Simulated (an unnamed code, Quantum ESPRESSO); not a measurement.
# Ta(110), 5 layers: capacitance across a vacuum gap, part 3 of 6

How does the Fermi level of Ta(110), 5 layers move as charge is added against a counter-electrode?

Quantum ESPRESSO 7.5; plane-wave DFT, PBE, GBRV ultrasoft pseudopotentials; geometry by the unnamed code with PAW datasets.

So far. Step 3 (Self-consistent run: charge -0.0232 e): Inside the slab this potential holds the local part of the pseudopotentials, which can be repulsive at the nuclei; only its value in the vacuum has a meaning of its own. Step 3 (Self-consistent run: charge -0.0232 e): Gauss's law asks for a slope of 180.95 q/A = -0.542 eV/Å in the gap; the run gives -0.539.

**4. SCF with pw.x: charge -0.0116 e**

The charge is stepped; where the run before has converged, its density is the start.

Contents of q1.in:

```
&control
  prefix = 'q1'
  outdir = './out'
  pseudo_dir = './pseudo'
  calculation = 'scf'
  tprnfor = .true.
/
&system
  ibrav = 0
  nat = 5
  ntyp = 1
  ecutwfc = 40
  ecutrho = 200
  occupations = 'smearing'
  smearing = 'mv'
  degauss = 0.02
  assume_isolated = 'esm'
  esm_bc = 'bc3'
  tot_charge = -0.0116
/
&electrons
  conv_thr = 1e-08
  mixing_beta = 0.4
  electron_maxstep = 120
  mixing_mode = 'local-TF'
  startingpot = 'file'
/
ATOMIC_SPECIES
  Ta  180.9479  ta_pbe_v1.uspp.F.UPF
CELL_PARAMETERS angstrom
  2.34052344570000 -1.65500000000000 0.00000000000000
  2.34052344570000 1.65500000000000 0.00000000000000
  0.00000000000000 0.00000000000000 24.36209378290000
ATOMIC_POSITIONS crystal
  Ta  0.000000000000 0.000000000000 -0.129165762997
  Ta  0.500000000000 0.500000000000 -0.033093419297
  Ta  0.000000000000 0.000000000000 0.062978924303
  Ta  0.500000000000 0.500000000000 0.159989652351
  Ta  0.000000000000 0.000000000000 0.252307888085
K_POINTS automatic
  10 10 1 0 0 0
```

On the command line:

```bash
cp -r out/q0.save out/q1.save
OMP_NUM_THREADS=1 mpirun -n 4 pw.x -nk 4 -in q1.in > q1.out
```

What it wrote:

```text
[banner, memory and clock lines left out]
Program PWSCF v.7.5 starts
[...]
Message from routine setup:
[...]
number of electrons       =        65.01
     number of Kohn-Sham states=           39
     kinetic-energy cutoff     =      40.0000  Ry
     charge density cutoff     =     200.0000  Ry
[...]
number of k points=    31  Marzari-Vanderbilt smearing, width (Ry)=  0.0200
[...]
Dense  grid:    60823 G-vectors     FFT dimensions: (  25,  25, 216)
[...]
The initial density is read from file :
[...]
negative rho (up, down):  4.858E-01 0.000E+00
     Starting wfcs are   65 randomized atomic wfcs
[...]
negative rho (up, down):  4.864E-01 0.000E+00
[...]
estimated scf accuracy    <       7.31468052 Ry
[...]
negative rho (up, down):  4.862E-01 0.000E+00
[...]
estimated scf accuracy    <       0.05619463 Ry
[...]
negative rho (up, down):  4.859E-01 0.000E+00
[...]
estimated scf accuracy    <       0.03348668 Ry
[...]
negative rho (up, down):  4.858E-01 0.000E+00
[...]
estimated scf accuracy    <       0.03050890 Ry
[...]
negative rho (up, down):  4.853E-01 0.000E+00
[...]
estimated scf accuracy    <       0.02793237 Ry
[...]
negative rho (up, down):  4.852E-01 0.000E+00
[...]
estimated scf accuracy    <       0.00595102 Ry
[...]
negative rho (up, down):  4.854E-01 0.000E+00
[...]
estimated scf accuracy    <       0.00553537 Ry
[...]
negative rho (up, down):  4.854E-01 0.000E+00
[...]
estimated scf accuracy    <       0.00288474 Ry
[...]
negative rho (up, down):  4.854E-01 0.000E+00
[...]
estimated scf accuracy    <       0.00647193 Ry
[...]
negative rho (up, down):  4.855E-01 0.000E+00
[...]
estimated scf accuracy    <       0.00282038 Ry
[...]
negative rho (up, down):  4.856E-01 0.000E+00
[...]
estimated scf accuracy    <       0.00267889 Ry
[...]
negative rho (up, down):  4.856E-01 0.000E+00
[...]
estimated scf accuracy    <       0.00003165 Ry
[...]
negative rho (up, down):  4.856E-01 0.000E+00
[...]
estimated scf accuracy    <       0.00011413 Ry
[...]
negative rho (up, down):  4.857E-01 0.000E+00
[...]
estimated scf accuracy    <       0.00009220 Ry
[...]
negative rho (up, down):  4.858E-01 0.000E+00
[...]
estimated scf accuracy    <       0.00006169 Ry
[...]
negative rho (up, down):  4.858E-01 0.000E+00
[...]
estimated scf accuracy    <       0.00001468 Ry
[...]
negative rho (up, down):  4.859E-01 0.000E+00
[...]
estimated scf accuracy    <       0.00000314 Ry
[...]
negative rho (up, down):  4.858E-01 0.000E+00
[...]
estimated scf accuracy    <       0.00000133 Ry
[...]
negative rho (up, down):  4.859E-01 0.000E+00
[...]
estimated scf accuracy    <       0.00000107 Ry
[...]
negative rho (up, down):  4.859E-01 0.000E+00
[...]
estimated scf accuracy    <       0.00000398 Ry
[...]
negative rho (up, down):  4.859E-01 0.000E+00
[...]
estimated scf accuracy    <       0.00000251 Ry
[...]
negative rho (up, down):  4.859E-01 0.000E+00
[...]
estimated scf accuracy    <       0.00000171 Ry
[...]
negative rho (up, down):  4.859E-01 0.000E+00
[...]
estimated scf accuracy    <       0.00000168 Ry
[...]
negative rho (up, down):  4.859E-01 0.000E+00
[...]
estimated scf accuracy    <       0.00000113 Ry
[...]
negative rho (up, down):  4.859E-01 0.000E+00
[...]
estimated scf accuracy    <       0.00000133 Ry
[...]
negative rho (up, down):  4.859E-01 0.000E+00
[...]
estimated scf accuracy    <       0.00000072 Ry
[...]
negative rho (up, down):  4.859E-01 0.000E+00
[...]
estimated scf accuracy    <       0.00000008 Ry
[...]
negative rho (up, down):  4.859E-01 0.000E+00
[...]
estimated scf accuracy    <       0.00000007 Ry
[...]
negative rho (up, down):  4.859E-01 0.000E+00
[...]
estimated scf accuracy    <       0.00000001 Ry
[...]
negative rho (up, down):  4.859E-01 0.000E+00
[...]
estimated scf accuracy    <       0.00000010 Ry
[...]
negative rho (up, down):  4.859E-01 0.000E+00
[...]
the Fermi energy is    -3.7262 ev
!    total energy              =    -709.22831929 Ry
     estimated scf accuracy    <          9.2E-09 Ry
     smearing contrib. (-TS)   =       0.00244143 Ry
     internal energy E=F+TS    =    -709.23076073 Ry
[...]
one-electron contribution =  -63463.50899373 Ry
     hartree contribution      =   31710.59115002 Ry
     xc contribution           =    -211.03400624 Ry
     ewald contribution        =   31254.72108923 Ry
     convergence has been achieved in  31 iterations
     negative rho (up, down):  4.859E-01 0.000E+00
[...]
Total force =     0.025914     Total SCF correction =     0.000739
[...]
```

Numbers from this step:

| Item | Value |
| --- | --- |
| Fermi energy | -3.726 eV |
| vacuum line at the lower end of the cell, over the Fermi level | 4.836 eV |
| slope of the potential above | -0.2694 eV/Å |
| vacuum line at the upper end of the cell, over the Fermi level | 3.727 eV |

The electrode's potential over the Fermi level goes from 2.708 to 3.727 eV, the far face's from 4.831 to 4.836 eV.

**5. SCF with pw.x**

q2.in is the input of step 4 with these lines changed:

```diff
@@ -1,3 +1,3 @@
 &control
-  prefix = 'q1'
+  prefix = 'q2'
   outdir = './out'
@@ -18,3 +18,3 @@
   esm_bc = 'bc3'
-  tot_charge = -0.0116
+  tot_charge = 0.0
 /
```

On the command line:

```bash
cp -r out/q1.save out/q2.save
OMP_NUM_THREADS=1 mpirun -n 4 pw.x -nk 4 -in q2.in > q2.out
```

What it wrote:

```text
[banner, memory and clock lines left out]
Program PWSCF v.7.5 starts
[...]
Message from routine setup:
[...]
number of electrons       =        65.00
     number of Kohn-Sham states=           40
     kinetic-energy cutoff     =      40.0000  Ry
     charge density cutoff     =     200.0000  Ry
[...]
number of k points=    31  Marzari-Vanderbilt smearing, width (Ry)=  0.0200
[...]
Dense  grid:    60823 G-vectors     FFT dimensions: (  25,  25, 216)
[...]
The initial density is read from file :
[...]
negative rho (up, down):  4.858E-01 0.000E+00
     Starting wfcs are   65 randomized atomic wfcs
[...]
negative rho (up, down):  4.863E-01 0.000E+00
[...]
estimated scf accuracy    <       7.22417199 Ry
[...]
negative rho (up, down):  4.862E-01 0.000E+00
[...]
estimated scf accuracy    <       0.06451743 Ry
[...]
negative rho (up, down):  4.859E-01 0.000E+00
[...]
estimated scf accuracy    <       0.03102431 Ry
[...]
negative rho (up, down):  4.858E-01 0.000E+00
[...]
estimated scf accuracy    <       0.02895554 Ry
[...]
negative rho (up, down):  4.853E-01 0.000E+00
[...]
estimated scf accuracy    <       0.02674198 Ry
[...]
negative rho (up, down):  4.852E-01 0.000E+00
[...]
estimated scf accuracy    <       0.00573109 Ry
[...]
negative rho (up, down):  4.854E-01 0.000E+00
[...]
estimated scf accuracy    <       0.00455515 Ry
[...]
negative rho (up, down):  4.853E-01 0.000E+00
[...]
estimated scf accuracy    <       0.00196287 Ry
[...]
negative rho (up, down):  4.853E-01 0.000E+00
[...]
estimated scf accuracy    <       0.00522432 Ry
[...]
negative rho (up, down):  4.855E-01 0.000E+00
[...]
estimated scf accuracy    <       0.00288749 Ry
[...]
negative rho (up, down):  4.856E-01 0.000E+00
[...]
estimated scf accuracy    <       0.00190365 Ry
[...]
negative rho (up, down):  4.856E-01 0.000E+00
[...]
estimated scf accuracy    <       0.00001786 Ry
[...]
negative rho (up, down):  4.856E-01 0.000E+00
[...]
estimated scf accuracy    <       0.00013869 Ry
[...]
negative rho (up, down):  4.858E-01 0.000E+00
[...]
estimated scf accuracy    <       0.00012740 Ry
[...]
negative rho (up, down):  4.858E-01 0.000E+00
[...]
estimated scf accuracy    <       0.00009978 Ry
[...]
negative rho (up, down):  4.858E-01 0.000E+00
[...]
estimated scf accuracy    <       0.00002393 Ry
[...]
negative rho (up, down):  4.859E-01 0.000E+00
[...]
estimated scf accuracy    <       0.00001282 Ry
[...]
negative rho (up, down):  4.859E-01 0.000E+00
[...]
estimated scf accuracy    <       0.00000415 Ry
[...]
negative rho (up, down):  4.859E-01 0.000E+00
[...]
estimated scf accuracy    <       0.00000069 Ry
[...]
negative rho (up, down):  4.859E-01 0.000E+00
[...]
estimated scf accuracy    <       0.00000022 Ry
[...]
negative rho (up, down):  4.859E-01 0.000E+00
[...]
estimated scf accuracy    <       0.00000029 Ry
[...]
negative rho (up, down):  4.859E-01 0.000E+00
[...]
estimated scf accuracy    <       0.00000025 Ry
[...]
negative rho (up, down):  4.859E-01 0.000E+00
[...]
estimated scf accuracy    <       0.00000022 Ry
[...]
negative rho (up, down):  4.859E-01 0.000E+00
[...]
estimated scf accuracy    <       0.00000042 Ry
[...]
negative rho (up, down):  4.859E-01 0.000E+00
[...]
estimated scf accuracy    <       0.00000045 Ry
[...]
negative rho (up, down):  4.859E-01 0.000E+00
[...]
estimated scf accuracy    <       0.00000017 Ry
[...]
negative rho (up, down):  4.859E-01 0.000E+00
[...]
estimated scf accuracy    <       0.00000024 Ry
[...]
negative rho (up, down):  4.859E-01 0.000E+00
[...]
estimated scf accuracy    <       0.00000001 Ry
[...]
negative rho (up, down):  4.859E-01 0.000E+00
[...]
the Fermi energy is    -4.7704 ev
!    total energy              =    -709.22439802 Ry
     estimated scf accuracy    <          8.3E-09 Ry
     smearing contrib. (-TS)   =       0.00243978 Ry
     internal energy E=F+TS    =    -709.22683779 Ry
[...]
one-electron contribution =  -63458.52909542 Ry
     hartree contribution      =   31705.61167646 Ry
     xc contribution           =    -211.03050805 Ry
     ewald contribution        =   31254.72108923 Ry
     convergence has been achieved in  29 iterations
     negative rho (up, down):  4.859E-01 0.000E+00
[...]
Total force =     0.025946     Total SCF correction =     0.000754
[...]
```

This step gave:

```
Fermi energy                                                   : -4.770 eV
vacuum line at the lower end of the cell, over the Fermi level : 4.833 eV
slope of the potential above                                   : 5.64e-4 eV/Å
vacuum line at the upper end of the cell, over the Fermi level : 4.771 eV
```

The run needed 29 iterations to bring the estimated error under 1e-08 Ry.

The electrode's potential over the Fermi level goes from 3.727 to 4.771 eV, the far face's from 4.836 to 4.833 eV.

**6. Ground state: charge 0.0116 e**

q3.in is the input of step 5 with these lines changed:

```diff
@@ -1,3 +1,3 @@
 &control
-  prefix = 'q2'
+  prefix = 'q3'
   outdir = './out'
@@ -18,3 +18,3 @@
   esm_bc = 'bc3'
-  tot_charge = 0.0
+  tot_charge = 0.0116
 /
```

On the command line:

```bash
cp -r out/q2.save out/q3.save
OMP_NUM_THREADS=1 mpirun -n 4 pw.x -nk 4 -in q3.in > q3.out
```

What it wrote:

```text
[banner, memory and clock lines left out]
Program PWSCF v.7.5 starts
[...]
Message from routine setup:
[...]
number of electrons       =        64.99
     number of Kohn-Sham states=           39
     kinetic-energy cutoff     =      40.0000  Ry
     charge density cutoff     =     200.0000  Ry
[...]
number of k points=    31  Marzari-Vanderbilt smearing, width (Ry)=  0.0200
[...]
Dense  grid:    60823 G-vectors     FFT dimensions: (  25,  25, 216)
[...]
The initial density is read from file :
[...]
negative rho (up, down):  4.858E-01 0.000E+00
     Starting wfcs are   65 randomized atomic wfcs
[...]
negative rho (up, down):  4.863E-01 0.000E+00
[...]
estimated scf accuracy    <       7.22215024 Ry
[...]
negative rho (up, down):  4.862E-01 0.000E+00
[...]
estimated scf accuracy    <       0.06014575 Ry
[...]
negative rho (up, down):  4.859E-01 0.000E+00
[...]
estimated scf accuracy    <       0.02782371 Ry
[...]
negative rho (up, down):  4.858E-01 0.000E+00
[...]
estimated scf accuracy    <       0.02750061 Ry
[...]
negative rho (up, down):  4.853E-01 0.000E+00
[...]
estimated scf accuracy    <       0.02505244 Ry
[...]
negative rho (up, down):  4.852E-01 0.000E+00
[...]
estimated scf accuracy    <       0.00501335 Ry
[...]
negative rho (up, down):  4.854E-01 0.000E+00
[...]
estimated scf accuracy    <       0.00483667 Ry
[...]
negative rho (up, down):  4.853E-01 0.000E+00
[...]
estimated scf accuracy    <       0.00255620 Ry
[...]
negative rho (up, down):  4.854E-01 0.000E+00
[...]
estimated scf accuracy    <       0.00295367 Ry
[...]
negative rho (up, down):  4.855E-01 0.000E+00
[...]
estimated scf accuracy    <       0.00180657 Ry
[...]
negative rho (up, down):  4.856E-01 0.000E+00
[...]
estimated scf accuracy    <       0.00140009 Ry
[...]
negative rho (up, down):  4.856E-01 0.000E+00
[...]
estimated scf accuracy    <       0.00000934 Ry
[...]
negative rho (up, down):  4.857E-01 0.000E+00
[...]
estimated scf accuracy    <       0.00015304 Ry
[...]
negative rho (up, down):  4.858E-01 0.000E+00
[...]
estimated scf accuracy    <       0.00004398 Ry
[...]
negative rho (up, down):  4.858E-01 0.000E+00
[...]
estimated scf accuracy    <       0.00015053 Ry
[...]
negative rho (up, down):  4.858E-01 0.000E+00
[...]
estimated scf accuracy    <       0.00001456 Ry
[...]
negative rho (up, down):  4.858E-01 0.000E+00
[...]
estimated scf accuracy    <       0.00002323 Ry
[...]
negative rho (up, down):  4.859E-01 0.000E+00
[...]
estimated scf accuracy    <       0.00000650 Ry
[...]
negative rho (up, down):  4.859E-01 0.000E+00
[...]
estimated scf accuracy    <       0.00000871 Ry
[...]
negative rho (up, down):  4.859E-01 0.000E+00
[...]
estimated scf accuracy    <       0.00000005 Ry
[...]
negative rho (up, down):  4.859E-01 0.000E+00
[...]
estimated scf accuracy    <       0.00000156 Ry
[...]
negative rho (up, down):  4.859E-01 0.000E+00
[...]
estimated scf accuracy    <       0.00000086 Ry
[...]
negative rho (up, down):  4.859E-01 0.000E+00
[...]
estimated scf accuracy    <       0.00000077 Ry
[...]
negative rho (up, down):  4.859E-01 0.000E+00
[...]
estimated scf accuracy    <       0.00000050 Ry
[...]
negative rho (up, down):  4.859E-01 0.000E+00
[...]
estimated scf accuracy    <       0.00000051 Ry
[...]
negative rho (up, down):  4.859E-01 0.000E+00
[...]
estimated scf accuracy    <       0.00000087 Ry
[...]
negative rho (up, down):  4.859E-01 0.000E+00
[...]
estimated scf accuracy    <       0.00000146 Ry
[...]
negative rho (up, down):  4.859E-01 0.000E+00
[...]
estimated scf accuracy    <       0.00000059 Ry
[...]
negative rho (up, down):  4.859E-01 0.000E+00
[...]
estimated scf accuracy    <       0.00000019 Ry
[...]
negative rho (up, down):  4.859E-01 0.000E+00
[...]
the Fermi energy is    -5.8328 ev
!    total energy              =    -709.21971139 Ry
     estimated scf accuracy    <          2.8E-09 Ry
     smearing contrib. (-TS)   =       0.00242876 Ry
     internal energy E=F+TS    =    -709.22214015 Ry
[...]
one-electron contribution =  -63453.43218262 Ry
     hartree contribution      =   31700.51573389 Ry
     xc contribution           =    -211.02678064 Ry
     ewald contribution        =   31254.72108923 Ry
     convergence has been achieved in  30 iterations
     negative rho (up, down):  4.859E-01 0.000E+00
[...]
Total force =     0.025965     Total SCF correction =     0.000286
[...]
```

Read from the output:

| Item | Value |
| --- | --- |
| Fermi energy | -5.833 eV |
| vacuum line at the lower end of the cell, over the Fermi level | 4.826 eV |
| slope of the potential above | 0.2707 eV/Å |
| vacuum line at the upper end of the cell, over the Fermi level | 5.832 eV |

The electrode's potential over the Fermi level goes from 4.771 to 5.832 eV, the far face's from 4.833 to 4.826 eV.

**7. Ground state: charge 0.0232 e**

q4.in is the input of step 6 with these lines changed:

```diff
@@ -1,3 +1,3 @@
 &control
-  prefix = 'q3'
+  prefix = 'q4'
   outdir = './out'
@@ -18,3 +18,3 @@
   esm_bc = 'bc3'
-  tot_charge = 0.0116
+  tot_charge = 0.0232
 /
```

On the command line:

```bash
cp -r out/q3.save out/q4.save
OMP_NUM_THREADS=1 mpirun -n 4 pw.x -nk 4 -in q4.in > q4.out
```

What it wrote:

```text
[banner, memory and clock lines left out]
Program PWSCF v.7.5 starts
[...]
Message from routine setup:
[...]
number of electrons       =        64.98
     number of Kohn-Sham states=           39
     kinetic-energy cutoff     =      40.0000  Ry
     charge density cutoff     =     200.0000  Ry
[...]
number of k points=    31  Marzari-Vanderbilt smearing, width (Ry)=  0.0200
[...]
Dense  grid:    60823 G-vectors     FFT dimensions: (  25,  25, 216)
[...]
The initial density is read from file :
[...]
negative rho (up, down):  4.858E-01 0.000E+00
     Starting wfcs are   65 randomized atomic wfcs
[...]
negative rho (up, down):  4.863E-01 0.000E+00
[...]
estimated scf accuracy    <       7.21614685 Ry
[...]
negative rho (up, down):  4.862E-01 0.000E+00
[...]
estimated scf accuracy    <       0.06261962 Ry
[...]
negative rho (up, down):  4.859E-01 0.000E+00
[...]
estimated scf accuracy    <       0.02803136 Ry
[...]
negative rho (up, down):  4.858E-01 0.000E+00
[...]
estimated scf accuracy    <       0.02591650 Ry
[...]
negative rho (up, down):  4.853E-01 0.000E+00
[...]
estimated scf accuracy    <       0.02464807 Ry
[...]
negative rho (up, down):  4.852E-01 0.000E+00
[...]
estimated scf accuracy    <       0.00309065 Ry
[...]
negative rho (up, down):  4.853E-01 0.000E+00
[...]
estimated scf accuracy    <       0.00387144 Ry
[...]
negative rho (up, down):  4.853E-01 0.000E+00
[...]
estimated scf accuracy    <       0.00223579 Ry
[...]
negative rho (up, down):  4.853E-01 0.000E+00
[...]
estimated scf accuracy    <       0.00256100 Ry
[...]
negative rho (up, down):  4.855E-01 0.000E+00
[...]
estimated scf accuracy    <       0.00192206 Ry
[...]
negative rho (up, down):  4.856E-01 0.000E+00
[...]
estimated scf accuracy    <       0.00148023 Ry
[...]
negative rho (up, down):  4.856E-01 0.000E+00
[...]
estimated scf accuracy    <       0.00003278 Ry
[...]
negative rho (up, down):  4.856E-01 0.000E+00
[...]
estimated scf accuracy    <       0.00023625 Ry
[...]
negative rho (up, down):  4.858E-01 0.000E+00
[...]
estimated scf accuracy    <       0.00009256 Ry
[...]
negative rho (up, down):  4.858E-01 0.000E+00
[...]
estimated scf accuracy    <       0.00001828 Ry
[...]
negative rho (up, down):  4.858E-01 0.000E+00
[...]
estimated scf accuracy    <       0.00000826 Ry
[...]
negative rho (up, down):  4.859E-01 0.000E+00
[...]
estimated scf accuracy    <       0.00000753 Ry
[...]
negative rho (up, down):  4.859E-01 0.000E+00
[...]
estimated scf accuracy    <       0.00000359 Ry
[...]
negative rho (up, down):  4.859E-01 0.000E+00
[...]
estimated scf accuracy    <       0.00000284 Ry
[...]
negative rho (up, down):  4.859E-01 0.000E+00
[...]
estimated scf accuracy    <       0.00000020 Ry
[...]
negative rho (up, down):  4.859E-01 0.000E+00
[...]
estimated scf accuracy    <       0.00000033 Ry
[...]
negative rho (up, down):  4.859E-01 0.000E+00
[...]
estimated scf accuracy    <       0.00000068 Ry
[...]
negative rho (up, down):  4.859E-01 0.000E+00
[...]
estimated scf accuracy    <       0.00000042 Ry
[...]
negative rho (up, down):  4.859E-01 0.000E+00
[...]
estimated scf accuracy    <       0.00000020 Ry
[...]
negative rho (up, down):  4.859E-01 0.000E+00
[...]
estimated scf accuracy    <       0.00000002 Ry
[...]
negative rho (up, down):  4.859E-01 0.000E+00
[...]
estimated scf accuracy    <       0.00000005 Ry
[...]
negative rho (up, down):  4.859E-01 0.000E+00
[...]
the Fermi energy is    -6.9101 ev
!    total energy              =    -709.21418406 Ry
     estimated scf accuracy    <          4.4E-09 Ry
     smearing contrib. (-TS)   =       0.00240908 Ry
     internal energy E=F+TS    =    -709.21659314 Ry
[...]
one-electron contribution =  -63448.30173893 Ry
     hartree contribution      =   31695.38704498 Ry
     xc contribution           =    -211.02298842 Ry
     ewald contribution        =   31254.72108923 Ry
     convergence has been achieved in  27 iterations
     negative rho (up, down):  4.859E-01 0.000E+00
[...]
Total force =     0.026014     Total SCF correction =     0.000647
[...]
```

This step gave:

| Item | Value |
| --- | --- |
| Fermi energy | -6.910 eV |
| vacuum line at the lower end of the cell, over the Fermi level | 4.832 eV |
| slope of the potential above | 0.5409 eV/Å |
| vacuum line at the upper end of the cell, over the Fermi level | 6.909 eV |

The electrode's potential over the Fermi level goes from 5.832 to 6.909 eV, the far face's from 4.826 to 4.832 eV.

[end of part 3 of 6]

[Logs are printed without paths, hosts, clocks, repeated set-up lines and the standing remarks that a program may print on its own settings, such as how far it seeks lower states.]

[Hosts, paths, dates, database ids (printed as entryN), source tags and the programs' standing remarks are cut or masked in the printed files.]

[Maps of the electrostatic potential energy from the unnamed code leave out the sawtooth potential of an applied field or a dipole correction, so their vacuum need not be flat; planar profiles and work functions include it.]
